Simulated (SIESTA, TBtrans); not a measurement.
# Green-function transport: 13 atomic layers of AlP(001), P-terminated, between Pt(100) leads (relaxed at zero bias, lead layers held), part 3 of 3

Which level of theory is enough for the transmission of 13 atomic layers of AlP(001), P-terminated, between Pt(100) leads (relaxed at zero bias, lead layers held)? The current runs along the third cell vector; the first and last atoms are layers of the leads.

SIESTA 5.4.2 and TBtrans 5.4.2; PBE, numerical atomic orbitals (DZP), PseudoDojo norm-conserving files converted to PSML; other levels are named step by step (the session's first sound run).

So far, conductance (G₀): step 5 (T(E) at 0 V, case PBE, DZP, periodic) 0.00125. Also open channels of the lead: step 5 4.12.

## Step 7: Transmission at zero bias, case basis SZP

This step: PBE, numerical atomic orbitals (SZP), PseudoDojo norm-conserving files converted to PSML; Hamiltonian of the periodic cell between leads' self-energies (TBtrans 5.4.2).

File TBT.fdf:

```
TS.Voltage 0 eV
TBT.HS DEV.TSHS
%block TBT.k
  14 0 0 0.0
  0 14 0 0.0
  0 0 1 0.0
%endblock TBT.k
%block TBT.Contour.line
  from -1.02 eV to 1.02 eV
  delta 0.04 eV
  method mid-rule
%endblock TBT.Contour.line
TBT.T.Bulk true
TBT.DOS.Gf true
TBT.T.Eig 0
TBT.Elecs.Eta 0.0001 eV
%include DEV.fdf
```

Command:

```
> OMP_NUM_THREADS=1 mpirun -n 8 tbtrans TBT.fdf > szp.tbt0.out
```

The program printed:

```text
[set-up: chosen lines alone; mixer, timer, moment and ruler lines and repeats of a warning are left out throughout]
                           *  WELCOME TO TBtrans  *
reinit: Reading from file TBT.fdf
reinit: System Label: DEV
tbt: Number of transport k-points = 100
tbt: Electronic temperature (reference)             =  300.0000 K
tbt: No applied bias
tbt:           >> Electrodes <<
tbt: >> Left
tbt:   Chemical shift                               =    0.000000 eV
tbt:   Electronic temperature                       =  300.000000 K
[...]
tbt:   Electronic temperature                       =  300.000000 K
tbt:   Electrode self-energy imaginary Eta          =  0.1000E-03 eV
ts:              >> TBtrans contour <<
 Left principal cell is perfect!
 Right principal cell is perfect!
Region (23): [A]-device
  [ 9 -- 31 ]
  [ 1 -- 8 ]
  [ 9 -- 14 ]
  [ 32 -- 39 ]
  [ 24 -- 31 ]
Region (4): [TRI] device region
tbt: [memory] sum of electrode and sparse: 9.137 MB
tbt: Estimated file size of DEV.TBT.nc: 8.920 MB
[...]
Currents (ensure entire Fermi function window):
Left -> Right, V [V] / I [A]:  0.00000     V /  0.00000     A
Left -> Right, V [V] / P [W]:  0.00000     V /  0.00000     W
```

The job ended after 90 s (8 MPI ranks of Arm Neoverse V1, shared host; peak memory 0.38 GiB).

Numbers from this step:

| Item | Value |
| --- | --- |
| transmission at the Fermi level | 0.001039 |
| open channels of the lead | 4.175 |
| conductance | 0.001078 G₀ |
| conductance per area | 5.30e11 S/m² |

One spin. Table of transmission by energy, zero at the Fermi level:

```csv
energy (eV),transmission
-1.000,0.00139
-0.960,0.00124
-0.880,9.7e-4
-0.840,8.3e-4
-0.800,7.5e-4
-0.720,6.8e-4
-0.680,5.8e-4
-0.640,5.6e-4
-0.560,5.1e-4
-0.520,5.1e-4
-0.440,4.5e-4
-0.400,5.0e-4
-0.360,4.7e-4
-0.280,6.0e-4
-0.240,6.4e-4
-0.200,7.3e-4
-0.120,0.00108
-0.080,0.00109
-0.040,9.7e-4
0.000,0.00104
0.040,0.00115
0.080,0.00128
0.120,0.00132
0.200,0.00165
0.240,0.00206
0.280,0.00749
0.360,0.00164
0.400,0.00145
0.440,0.00185
0.520,0.00154
0.560,0.00196
0.600,0.0115
0.640,0.00323
0.680,0.00763
0.720,0.00550
0.800,0.0165
0.840,0.0188
0.880,0.0292
0.960,0.0357
1.000,0.0202
```

The conductance is 0.00108 G0, 14 % under that of the case PBE, DZP, periodic. Per area that is a resistance of 1.89 Ω µm².

## Step 8: Levels compared

This step: transmission of one junction over levels of basis, functional and code, with cost (SIESTA post-processed).

The levels are set side by side. They share one geometry, unless a row names other leads, so they differ by the settings that each row names.

Times from shared hosts. Ladder, by row:

```csv
level,program,"T at E_F, sum over listed spins",conductance (G0),r.m.s. of T(E) from the first row,"core-minutes, all zero-bias steps"
"PBE, DZP, periodic",TBtrans,0.001225,0.00125,0,103.2
basis SZP,TBtrans,0.001039,0.001078,0.004404,42.45
```

1e-10 stands for smaller values and for energies where a level's lead has no channel. Table of transmission by energy, zero at the Fermi level:

```csv
energy (eV),"PBE, DZP, periodic",basis SZP
-1.000,0.00165,0.00139
-0.960,0.00194,0.00124
-0.880,0.00111,9.7e-4
-0.840,9.4e-4,8.3e-4
-0.800,8.6e-4,7.5e-4
-0.720,7.2e-4,6.8e-4
-0.680,6.2e-4,5.8e-4
-0.640,6.1e-4,5.6e-4
-0.560,5.4e-4,5.1e-4
-0.520,5.1e-4,5.1e-4
-0.440,4.6e-4,4.5e-4
-0.400,5.2e-4,5.0e-4
-0.360,5.0e-4,4.7e-4
-0.280,6.6e-4,6.0e-4
-0.240,7.2e-4,6.4e-4
-0.200,7.4e-4,7.3e-4
-0.120,0.00121,0.00108
-0.080,0.00126,0.00109
-0.040,0.00112,9.7e-4
0.000,0.00122,0.00104
0.040,0.00128,0.00115
0.080,0.00153,0.00128
0.120,0.00163,0.00132
0.200,0.00205,0.00165
0.240,0.00233,0.00206
0.280,0.00542,0.00749
0.360,0.00238,0.00164
0.400,0.00364,0.00145
0.440,0.00219,0.00185
0.520,0.00257,0.00154
0.560,0.00659,0.00196
0.640,0.00651,0.00323
0.680,0.00604,0.00763
0.720,0.0207,0.00550
0.800,0.0189,0.0165
0.840,0.0285,0.0188
0.880,0.0384,0.0292
0.960,0.0189,0.0357
1.000,0.0335,0.0202
```

## Step 9: Summary of results

| Item | Value |
| --- | --- |
| conductance, PBE, DZP, periodic | 0.00125 G₀ |
| conductance, basis SZP | 0.00108 G₀ |
| largest force component left on a free atom in the relaxation shown, at its settings | 0.0818 eV/Å |

**Reading.** The conductance is 0.00125 G0 by PBE, DZP, periodic and spans 0.00108 (basis SZP) to 0.00125 G0 (PBE, DZP, periodic) over the 2 levels of the ladder counted here; side tests aren't counted. So the choice matters moderately. In the case PBE, DZP, periodic the junction passes 0.030 % of what the lead's channels allow, which is tunnelling. Among rungs that give a conductance the cost spans 42 to 103 core-minutes on shared hosts, where costs within about 30 % count as alike and the number of cycles enters too; no other level comes within 10 % of the conductance by PBE, DZP, periodic. In the case PBE, DZP, periodic T(E) doesn't run one way near the Fermi level; it lies from 0.0011 to 0.0015 within 0.08 eV. The transverse mesh and the energy step were not refined, so the conductance is not shown to be converged. The barrier is strained to the lead's lattice, with one termination and registry; semilocal functionals give it too small a gap. Spin-orbit coupling is left out. Of the session's 8 records, 1 is not shown: repeated electrode runs and relaxations, cycles of the same form as earlier ones, some side tests of settings, or summaries that rest on unsound runs.

[Logs are printed without paths, hosts, clocks, repeated set-up lines and the standing remarks that a program may print on its own settings, such as how far it seeks lower states.]

[Hosts, paths, dates, database ids (printed as entryN), source tags and the programs' standing remarks are cut or masked in the printed files.]

[The hand estimate by Mott's formula is printed only where it lies within 25 % of the full integral.]
